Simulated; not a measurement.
## What other settings do to the phonons of (BaO)3(AgCl)1 [001] superlattice, started as rocksalt type

Which inputs matter for the phonons of (BaO)3(AgCl)1 [001] superlattice, started as rocksalt type, and which break the run?

Method: DFT PBEsol, scalar-relativistic, plane waves, PAW.

The structure was built from a prototype and need not be the compound's stable phase.

## 1. The starting structure

Symmetry: P4/mmm, No. 123, tetragonal system. Conventional cell: a = 3.825 Å, b = 3.825 Å, c = 11.591 Å, α = 90.00°, β = 90.00°, γ = 90.00°. Nearest to Ag lie 4 Cl at 2.70 Å. Nearest to Ba lie 5 O at 2.71 to 2.75 Å and 1 Cl at 3.05 Å. Nearest to Ba lie 6 O at 2.68 to 2.70 Å. Cl has 4 Ag at 2.70 Å and 2 Ba at 3.05 Å nearest. Nearest to O lie 5 Ba at 2.68 to 2.71 Å. O has 6 Ba at 2.70 to 2.75 Å nearest. Farther neighbours and most contacts between anions are not listed.

## 2. Modes at Γ

The cell comes from relaxations at this level that are not shown. The zone centre is the only wavevector solved here; it holds the modes that light can see, as far as symmetry allows. The response to a homogeneous field gives the Born charges and the dielectric tensor.

Contents of input.yaml:

```yaml
crystal:
  lattice:
    - [2.7043451337, 2.7043451337, 0.0]
    - [-2.7043451337, 2.7043451337, 0.0]
    - [0.0, 0.0, 11.5908423673]
  atoms:
    - { symbol: Ag, position: [0.5, 0.5, 0.75] }
    - { symbol: Ba, position: [0.0, 0.0, 0.0128676196] }
    - { symbol: Ba, position: [0.5, 0.5, 0.25] }
    - { symbol: Ba, position: [0.0, 0.0, 0.4871323804] }
    - { symbol: Cl, position: [1.0, 0.0, 0.75] }
    - { symbol: O, position: [0.5, 0.5, 0.0185391162] }
    - { symbol: O, position: [1.0, 0.0, 0.25] }
    - { symbol: O, position: [0.5, 0.5, 0.4814608838] }
kpoints:
  mp_grid: { grid: [8, 8, 4] }
hamiltonian:
  xc: pbesol
scf:
  occupations: { method: fixed }
output:
  eigenvalues: true
phonons:
  method: dfpt
  dielectric: true
  rigid_motions: translations
```

The run is started by

```
$ dft run input.yaml --threads 8 --pin off --max-ram 14336MiB --backend cpu --events-out ev --progress --plain --runs-dir out
```

Numbers of over 12 decimals in the logs are rounded to 6 here.

Output:

```text
Engine: dft, aarch64-unknown-linux-gnu
Pseudopotentials: kind: paw
Pseudopotential: Ag, paw, valence charge 19, recommended cutoff 420 eV (normal), Ag.paw
Pseudopotential: Ba, paw, valence charge 10, recommended cutoff 420 eV (normal), Ba.paw
Pseudopotential: Cl, paw, valence charge 7, recommended cutoff 420 eV (normal), Cl.paw
Pseudopotential: O, paw, valence charge 6, recommended cutoff 420 eV (normal), O.paw
Functional definition: PBEsol
  exchange = pbesol_x
  correlation = pbesol_c
Crystal: 8 atoms, lattice volume = 169.539 Å³
Basis set: ecut = 420 eV, 3295 PW (Γ), exchange–correlation on 54×54×160 points (8 copies of the dense FFT grid, shifted against one another)
Bands: 45, of which v1, the nominal top of the filled ones, is band 37 counted from 1 (36 counted from 0)
Symmetry: 16 space group operations
k-points: 78 of 256 (irreducible under 2 space group operations, time reversal used)
Non-local potential: Ag, projectors of the file, l = 0: 3, l = 1: 2, l = 2: 2, l = 3: 1
Non-local potential: Ba, projectors of the file, l = 0: 3, l = 1: 2, l = 2: 2, l = 3: 2
Non-local potential: Cl, projectors of the file, l = 0: 2, l = 1: 2, l = 2: 2
Non-local potential: O, projectors of the file, l = 0: 2, l = 1: 2, l = 2: 1
PAW form: soft (Blöchl's): semilocal exchange-correlation on the pseudo side does not see the compensation charge
PAW frozen core: Ag, regenerated for the run's functional, and the local potential with it (the file was generated under x = pbe(κ = 0.804, μ = 0.219515), c = pbe(β = 0.066725))
PAW frozen core: Ba, regenerated for the run's functional, and the local potential with it (the file was generated under x = pbe(κ = 0.804, μ = 0.219515), c = pbe(β = 0.066725))
PAW frozen core: Cl, regenerated for the run's functional, and the local potential with it (the file was generated under x = pbe(κ = 0.804, μ = 0.219515), c = pbe(β = 0.066725))
PAW frozen core: O, regenerated for the run's functional, and the local potential with it (the file was generated under x = pbe(κ = 0.804, μ = 0.219515), c = pbe(β = 0.066725))
PAW one-centre angular grid: Ag, 590 points (default); XC on 64 Gauss nodes
PAW one-centre angular grid: Ba, 194 points (default); XC on 64 Gauss nodes
PAW one-centre angular grid: Cl, 110 points (default); XC on 64 Gauss nodes
PAW one-centre angular grid: O, 110 points (default); XC on 64 Gauss nodes
Initial density: superposition of atomic densities (neutral atoms: chi_scale 0, normalization atom), corrected by the library's trained network
Initial wavefunctions: pseudopotential atomic-orbital guess
Functional: x = pbesol(κ = 0.804, μ = 0.123457), c = pbesol(β = 0.046)
SCF iter   1: F=—  HF=-27861.841474 eV  |F-HF|=—  |Δ(HF+E_count)|=         —  Δρ=1.40e-2  dr2=3.41e-1  ethr=1.77e-3  ⟨swp⟩=5.0  Hψ=12676  notcnv=0  defer=377
preconditioner: auto → Resta (q_TF=auto, 2.376 Å⁻¹)  ε∞=5.0  [insulator: Δε(μ)=0.348 eV  Ē_g=10.999 eV  n_scr=40 (ndim 8)  ℏωp=22.1 eV  f_vac=0.010  ε∞_Penn≈5.0]
SCF iter   2: F=—  HF=-27861.786064 eV  |F-HF|=—  |Δ(HF+E_count)|=   5.54e-2  Δρ=7.35e-3  dr2=8.76e-2  ethr=4.61e-4  ⟨swp⟩=2.1  Hψ=7187  notcnv=0  defer=454
SCF iter   3: F=—  HF=-27861.770923 eV  |F-HF|=—  |Δ(HF+E_count)|=   1.51e-2  Δρ=1.48e-3  dr2=6.30e-3  ethr=1.18e-4  ⟨swp⟩=2.0  Hψ=5706  notcnv=0  defer=462
SCF iter   4: F=—  HF=-27861.769833 eV  |F-HF|=—  |Δ(HF+E_count)|=   1.09e-3  Δρ=7.32e-4  dr2=1.20e-3  ethr=8.51e-6  ⟨swp⟩=2.6  Hψ=6398  notcnv=0  defer=465
SCF iter   5: F=—  HF=-27861.769735 eV  |F-HF|=—  |Δ(HF+E_count)|=   9.81e-5  Δρ=4.08e-4  dr2=3.11e-4  ethr=1.62e-6  ⟨swp⟩=2.0  Hψ=5740  notcnv=0  defer=462
SCF iter   6: F=—  HF=-27861.769713 eV  |F-HF|=—  |Δ(HF+E_count)|=   2.26e-5  Δρ=1.10e-4  dr2=2.17e-5  ethr=4.20e-7  ⟨swp⟩=2.0  Hψ=6477  notcnv=0  defer=426
SCF iter   7: F=—  HF=-27861.769709 eV  |F-HF|=—  |Δ(HF+E_count)|=   3.41e-6  Δρ=4.42e-5  dr2=2.84e-6  ethr=2.93e-8  ⟨swp⟩=2.0  Hψ=6269  notcnv=0  defer=267
SCF iter   8: F=—  HF=-27861.769729 eV  |F-HF|=—  |Δ(HF+E_count)|=   1.93e-5  Δρ=6.38e-6  dr2=9.84e-8  ethr=3.84e-9  ⟨swp⟩=2.0  Hψ=5877  notcnv=0  defer=215
SCF iter   9: F=—  HF=-27861.769729 eV  |F-HF|=—  |Δ(HF+E_count)|=   6.62e-8  Δρ=1.86e-6  dr2=6.10e-9  ethr=1.33e-10  ⟨swp⟩=2.0  Hψ=6201  notcnv=0  defer=215
SCF iter  10: F=—  HF=-27861.769729 eV  |F-HF|=—  |Δ(HF+E_count)|=   2.54e-9  Δρ=4.58e-7  dr2=4.65e-10  ethr=8.25e-12  ⟨swp⟩=2.0  Hψ=6071  notcnv=0  defer=215
SCF iter  11: F=—  HF=-27861.769729 eV  |F-HF|=—  |Δ(HF+E_count)|=  1.49e-10  Δρ=3.33e-7  dr2=1.69e-10  ethr=1.00e-12  ⟨swp⟩=18.5  Hψ=26959  notcnv=0
SCF iter  12: F=-27861.769729 eV  HF=-27861.769729 eV  |F-HF|=6.55e-11  |Δ(HF+E_count)|=  3.64e-12  Δρ=2.17e-7  dr2=8.16e-11  ethr=1.00e-12  ⟨swp⟩=6.0  Hψ=18127  notcnv=0
SCF 1 converged in 12 iterations: F = -27861.769729 eV  dr2 = 8.16e-11
  greatest PAW one-centre occupation: 1.001 electrons in one spin orbital (limit 2), on the Ag atom at site 0 (counted from 0), in its partial waves of l = 0
DFPT response loops at Γ: preconditioner auto → Resta (q_TF=auto, 2.376 Å⁻¹)  ε∞=12.4 (no band partly filled); β = 1.00, the filter's whole step (`scf.mixing.beta` (0.50) is not read by the response loops at its default; to damp them type it under 1.00, their step now; it binds the ground state too); Broyden in place of MSR1
── the response to a field inside a basis, on 8×8×4 k-points: an SCF that follows is theirs, and a resumed run solves both again ──
Bands: 38, of which v1, the nominal top of the filled ones, is band 37 counted from 1 (36 counted from 0)
k-points: 20 of 256
Initial density: handed on by an earlier stage of this run
Initial wavefunctions: pseudopotential atomic-orbital guess (no wavefunctions were taken with the density)
Eigensolver: Dense (20 Hₖ)
SCF iter   1: F=—  HF=-27861.511991 eV  |F-HF|=—  |Δ(HF+E_count)|=         —  Δρ=6.36e-4  dr2=2.49e-4  ethr=1.00e-1
preconditioner: auto → Resta (q_TF=auto, 2.376 Å⁻¹)  ε∞=7.1  [insulator: Δε(μ)=0.649 eV  Ē_g=8.972 eV  n_scr=40 (ndim 8)  ℏωp=22.1 eV  f_vac=0.006  ε∞_Penn≈7.1]
SCF iter   2: F=—  HF=-27861.512020 eV  |F-HF|=—  |Δ(HF+E_count)|=   2.91e-5  Δρ=2.96e-4  dr2=8.24e-5  ethr=3.36e-7
SCF iter   3: F=—  HF=-27861.512038 eV  |F-HF|=—  |Δ(HF+E_count)|=   1.75e-5  Δρ=1.64e-4  dr2=2.24e-5  ethr=1.11e-7
SCF iter   4: F=—  HF=-27861.512044 eV  |F-HF|=—  |Δ(HF+E_count)|=   6.27e-6  Δρ=7.03e-5  dr2=9.09e-6  ethr=3.03e-8
SCF iter   5: F=—  HF=-27861.512043 eV  |F-HF|=—  |Δ(HF+E_count)|=   1.26e-6  Δρ=1.67e-5  dr2=4.31e-7  ethr=1.23e-8
SCF iter   6: F=—  HF=-27861.512043 eV  |F-HF|=—  |Δ(HF+E_count)|=   2.39e-7  Δρ=1.28e-5  dr2=2.60e-7  ethr=5.82e-10
SCF iter   7: F=-27861.512043 eV  HF=-27861.512043 eV  |F-HF|=1.34e-8  |Δ(HF+E_count)|=   6.80e-9  Δρ=3.11e-6  dr2=1.64e-8  ethr=3.51e-10
SCF 1 converged in 7 iterations: F = -27861.512043 eV  dr2 = 1.64e-8
DFPT response loops at Γ: preconditioner auto → Resta (q_TF=auto, 2.376 Å⁻¹)  ε∞=9.6 (no band partly filled); β = 1.00, the filter's whole step (`scf.mixing.beta` (0.50) is not read by the response loops at its default; to damp them type it under 1.00, their step now; it binds the ground state too); Broyden in place of MSR1
WARN: field response: ε∞ stands inside a basis, on 8×8×4 points; the force constants stand on the 8×8×4 k-mesh, whose period is 13.76 times the interband length at k = (0.0000, 0.0000, 0.0000), direct gap 0.703 eV, under 14: take them and everything formed from them as unconverged, and compare with a denser kpoints.mp_grid
SCF converged after 12 iterations
Free energy (F): -27861.769729 eV
Harris-Foulkes:  -27861.769729 eV  (|F-HF|=6.55e-11)
Internal energy: -27861.769729 eV  (E = F + TS)
E sigma→0 (E₀):  -27861.769729 eV
Fermi energy:    8.713398 eV
--- Per-component energies (eV) ---
  E_band       = -418.145629
  E_kinetic    = 1722.541017
  E_local      = -5532.244656  (includes V_loc(G=0)·N_el)
  E_nonlocal   = 435.817187
  E_hartree    = 2316.215393
  E_xc         = -1011.952636
  E_vxc        = -1047.070168  (∫ρ·V_xc dr)
  E_paw        = -20356.622771  (= ΣΔE_a)
  E_vpaw       = -629.627114  (= ΣTr[D̂ρ^β])
  E_aug_tail   = 0.007534  (compensation charges beyond the density's cutoff)
  E_ewald      = -5436.492132
  E_core_change = 0.961334  (= ΣΔE_core)
  E_smearing   = -0.000000  (= −TS)
  E_closure    = 0.000000  (closes the sum)
  Σ components = -27861.769729   (vs F -27861.769729, Δ=0.00e0)
--- Band table (eV; the first three rows and the last of 78) ---
  k-point 0: bands = [... 33 lower, 8.2642, 8.2642, 8.3986, 8.3986, 9.1018, 10.8529, 11.6288, 12.7328, ... 4 higher]
  k-point 1: bands = [... 33 lower, 8.2610, 8.2610, 8.3998, 8.3998, 9.3076, 10.8526, 11.6265, 12.7431, ... 4 higher]
  k-point 2: bands = [... 33 lower, 8.2578, 8.2578, 8.4009, 8.4009, 9.4849, 10.8523, 11.6242, 12.5581, ... 4 higher]
  k-point 77: bands = [... 33 lower, 8.5409, 8.5409, 8.7126, 8.7126, 10.1636, 11.2970, 11.2970, 12.5154, ... 4 higher]
--- Phonons (Γ-DFPT): 12 representative perturbations + reference, on 78 of 256 k-points (Σ response iterations 45) ---
  k mesh reduced under 2 symmetry operations, with k and −k counted as one. Each operation leaves every solved perturbation unchanged. A smaller set is not considered because the run solves the response to a homogeneous field
  ASR residual: 3.172e-4 → 0.000e0 eV/Å²; symmetrization residual: 6.552e-6 eV/Å²
  ASR residual per site (eV/Å²): 2.39e-5 1.55e-5 4.23e-5 1.55e-5 3.64e-5 3.17e-4 2.67e-4 3.17e-4
  Γ frequencies (cm⁻¹): -100.84 0.00 0.00 0.00 28.64 28.64 48.66 48.66 76.11 76.11 100.76 121.55 125.00 125.00 148.51 148.51 149.94 152.68 152.68 162.34 162.34 198.91 259.69 284.15
  ε∞ (high-frequency dielectric tensor):
        4.911942     0.000000     0.000000
        0.000000     4.911942     0.000000
        0.000000     0.000000     5.443878
  softest optical mode at Γ: -100.84 cm⁻¹; the repairs (sum rule, projections) moved no ω² at Γ by more than (2.84 cm⁻¹)²
  Born effective charges Z* (e; rows j = field, columns β = displacement):
    site 0:
         1.31758    0.00000    0.00000
        -0.00000    1.31758    0.00000
        -0.00000    0.00000    1.61698
    site 1:
         2.84354    0.00000   -0.00000
         0.00000    2.84354   -0.00000
        -0.00000    0.00000    2.44341
    site 2:
         2.79746    0.00000    0.00000
         0.00000    2.79746    0.00000
        -0.00000    0.00000    2.94958
    site 3:
         2.84354    0.00000    0.00000
         0.00000    2.84354    0.00000
        -0.00000    0.00000    2.44341
    site 4:
        -1.42483    0.00000    0.00000
        -0.00000   -1.42483    0.00000
        -0.00000    0.00000   -1.39994
    site 5:
        -2.80466    0.00000   -0.00000
        -0.00000   -2.80466   -0.00000
         0.00000    0.00000   -2.64016
    site 6:
        -2.76796   -0.00000    0.00000
        -0.00000   -2.76796    0.00000
        -0.00000    0.00000   -2.77312
    site 7:
        -2.80466   -0.00000    0.00000
         0.00000   -2.80466    0.00000
        -0.00000   -0.00000   -2.64016
  Z* charge neutrality: 3.060e-2 e pre-enforcement
  solved inside a basis spanned on kpoints, on 8×8×4 k-points, its susceptibility summed on 16×16×6: ε∞ is read to err by 4.3e-2, Z* by 2.7e-2 e (field_mesh: kpoints solves on kpoints); Z* is corrected for what the basis lacks
  optical modes at Γ without the LO–TO term, one row a degenerate level:
      ω (cm⁻¹)  modes    IR ((D/Å)²/amu)
       -100.84      1             9.1823
         28.64      2             1.4695
         48.66      2             0.0000
         76.11      2             0.0058
        100.76      1             0.0000
        121.55      1             0.0496
        125.00      2            18.9579
        148.51      2            50.2383
        149.94      1            15.0278
        152.68      2             0.0000
        162.34      2             8.2451
        198.91      1             6.5201
        259.69      1             5.7148
[...]
optical modes at Γ + LO–TO along q̂ = [1.0000, 0.0000, 0.0000]:
      ω (cm⁻¹)  modes    IR ((D/Å)²/amu)
[...]
optical modes at Γ + LO–TO along q̂ = [0.0000, 1.0000, 0.0000]:
      ω (cm⁻¹)  modes    IR ((D/Å)²/amu)
[...]
optical modes at Γ + LO–TO along q̂ = [0.0000, 0.0000, 1.0000]:
      ω (cm⁻¹)  modes    IR ((D/Å)²/amu)
[...]
48.66      2             0.0000
         76.11      2             0.0058
        100.76      1             0.0000
        121.64      1             0.0016
        125.00      2            18.9579
        148.51      2            50.2383
        152.68      2             0.0000
        162.34      2             8.2451
        182.14      1             0.6220
        237.95      1             2.1713
        284.15      1             0.0000
        341.66      1            32.7720
```

Elapsed: 3.1 min, on 8 threads of Arm Neoverse V1, shared host; peak memory 3.1 GiB; 23 min of CPU time.

Numbers from this step:

* gap on the k-mesh: 0.3884 eV
* volume per atom: 21.19 Å³
* sum-rule residual before enforcement: 3.17e-4 eV/Å²
* miss of the charge sum rule: 0.03060 e
* estimated error of the dielectric tensor: 0.04304
* estimated error of the Born charges: 0.02691 e
* point group: 4/mmm
* highest optical mode at the zone centre (no LO-TO term): 284.1 cm⁻¹
* lowest optical zone-centre mode: -100.8 cm⁻¹
* mean high-frequency dielectric constant: 5.089
* largest Born charge (third of the trace): 2.848 e
* top of the zone-centre spectrum with the field: 349.0 cm⁻¹

Without the LO-TO term. Patterns of degenerate modes are one choice out of their space. Modes at Γ, with each element's share of the kinetic energy (negative means imaginary):

| mode | frequency (cm⁻¹) | symmetry | Ag % | Ba % | Cl % | O % |
| --- | --- | --- | --- | --- | --- | --- |
| 1 | -100.8 | A2u | 66 | 5 | 1 | 28 |
| 2 | 0.0 | acoustic | 18 | 68 | 6 | 8 |
| 3 | 0.0 | acoustic | 18 | 68 | 6 | 8 |
| 4 | 0.0 | acoustic | 18 | 68 | 6 | 8 |
| 5 | 28.6 | Eu | 54 | 25 | 20 | 1 |
| 6 | 28.6 | Eu | 54 | 25 | 20 | 1 |
| 7 | 48.7 | Eg | 0 | 95 | 0 | 5 |
| 8 | 48.7 | Eg | 0 | 95 | 0 | 5 |
| 9 | 76.1 | Eu | 0 | 95 | 0 | 4 |
| 10 | 76.1 | Eu | 0 | 95 | 0 | 4 |
| 11 | 100.8 | A1g | 0 | 91 | 0 | 9 |
| 12 | 121.5 | A2u | 0 | 90 | 3 | 7 |
| 13 | 125.0 | Eu | 27 | 1 | 62 | 10 |
| 14 | 125.0 | Eu | 27 | 1 | 62 | 10 |
| 15 | 148.5 | Eu | 0 | 6 | 12 | 82 |
| 16 | 148.5 | Eu | 0 | 6 | 12 | 82 |
| 17 | 149.9 | A2u | 15 | 20 | 1 | 64 |
| 18 | 152.7 | Eg | 0 | 5 | 0 | 95 |
| 19 | 152.7 | Eg | 0 | 5 | 0 | 95 |
| 20 | 162.3 | Eu | 0 | 5 | 0 | 95 |
| 21 | 162.3 | Eu | 0 | 5 | 0 | 95 |
| 22 | 198.9 | A2u | 0 | 8 | 54 | 38 |
| 23 | 259.7 | A2u | 1 | 9 | 35 | 55 |
| 24 | 284.1 | A1g | 0 | 9 | 0 | 91 |

Displacements in mode 1 (-100.8 cm⁻¹), the largest set to 1:
```
Ag1  0.00  0.00  0.87
Ba2  0.00  0.00 -0.12
Ba3  0.00  0.00 -0.12
Ba4  0.00  0.00 -0.12
Cl5  0.00  0.00 -0.21
O6   0.00  0.00 -1.00
O7   0.00  0.00 -0.33
O8   0.00  0.00 -1.00
```

Displacements in mode 18 (152.7 cm⁻¹), the largest set to 1:
```
Ag1  0.00  0.00  0.00
Ba2  0.00 -0.08  0.00
Ba3  0.00  0.00  0.00
Ba4  0.00  0.08  0.00
Cl5  0.00  0.00  0.00
O6  -0.05  1.00  0.00
O7   0.00  0.00  0.00
O8   0.05 -1.00  0.00
```

Before it was imposed, the acoustic sum rule was missed by 3.2e-4 eV/Å² and the charge sum rule by 0.031 e. The charge miss is large and points to the mesh or the basis. The lowest optical mode is imaginary, 100.8i cm⁻¹, so the energy falls along it.

The log warns of the k mesh: “the force constants stand on the 8×8×4 k-mesh, whose period is 13.76 times the interband length at k = (0.0000, 0.0000, 0.0000), direct gap 0.703 eV, under 14: take them and everything formed from them as unconverged”.

## 3. Test: Raman by displacements

The change under test: Raman by displacements. Against the base run the input also has a cap on SCF iterations.

input.yaml, as its differences from that of step 2:

```diff
@@ -20,2 +20,3 @@
   occupations: { method: fixed }
+  max_iter: 100
 output:
@@ -23,4 +24,6 @@
 phonons:
-  method: dfpt
+  method: fd
   dielectric: true
   rigid_motions: translations
+  supercell: [1, 1, 1]
+  raman: true
```

Output:

```text
Error: invalid value for `phonons.raman`: set with method: fd — Raman tensors are formed of the response to a field inside a basis, which finite displacements do not solve; remove raman or use method: dfpt
```

Run time: 0.02 s. Hardware: 8 threads; peak memory 0.031 GiB.

The program refused the input before any cycle.

The program's message: “Error: invalid value for `phonons.raman`: set with method: fd — Raman tensors are formed of the response to a field inside a basis, which finite displacements do not solve; remove raman or use method: …”

The fault put into the input: Raman tensors asked of finite displacements.

(Part 1 of 2 ends here.)

[Logs are printed without paths, hosts, clocks, repeated set-up lines and the standing remarks that a program may print on its own settings, such as how far it seeks lower states.]

[Hosts, paths, dates, database ids (printed as entryN), source tags and the programs' standing remarks are cut or masked in the printed files.]
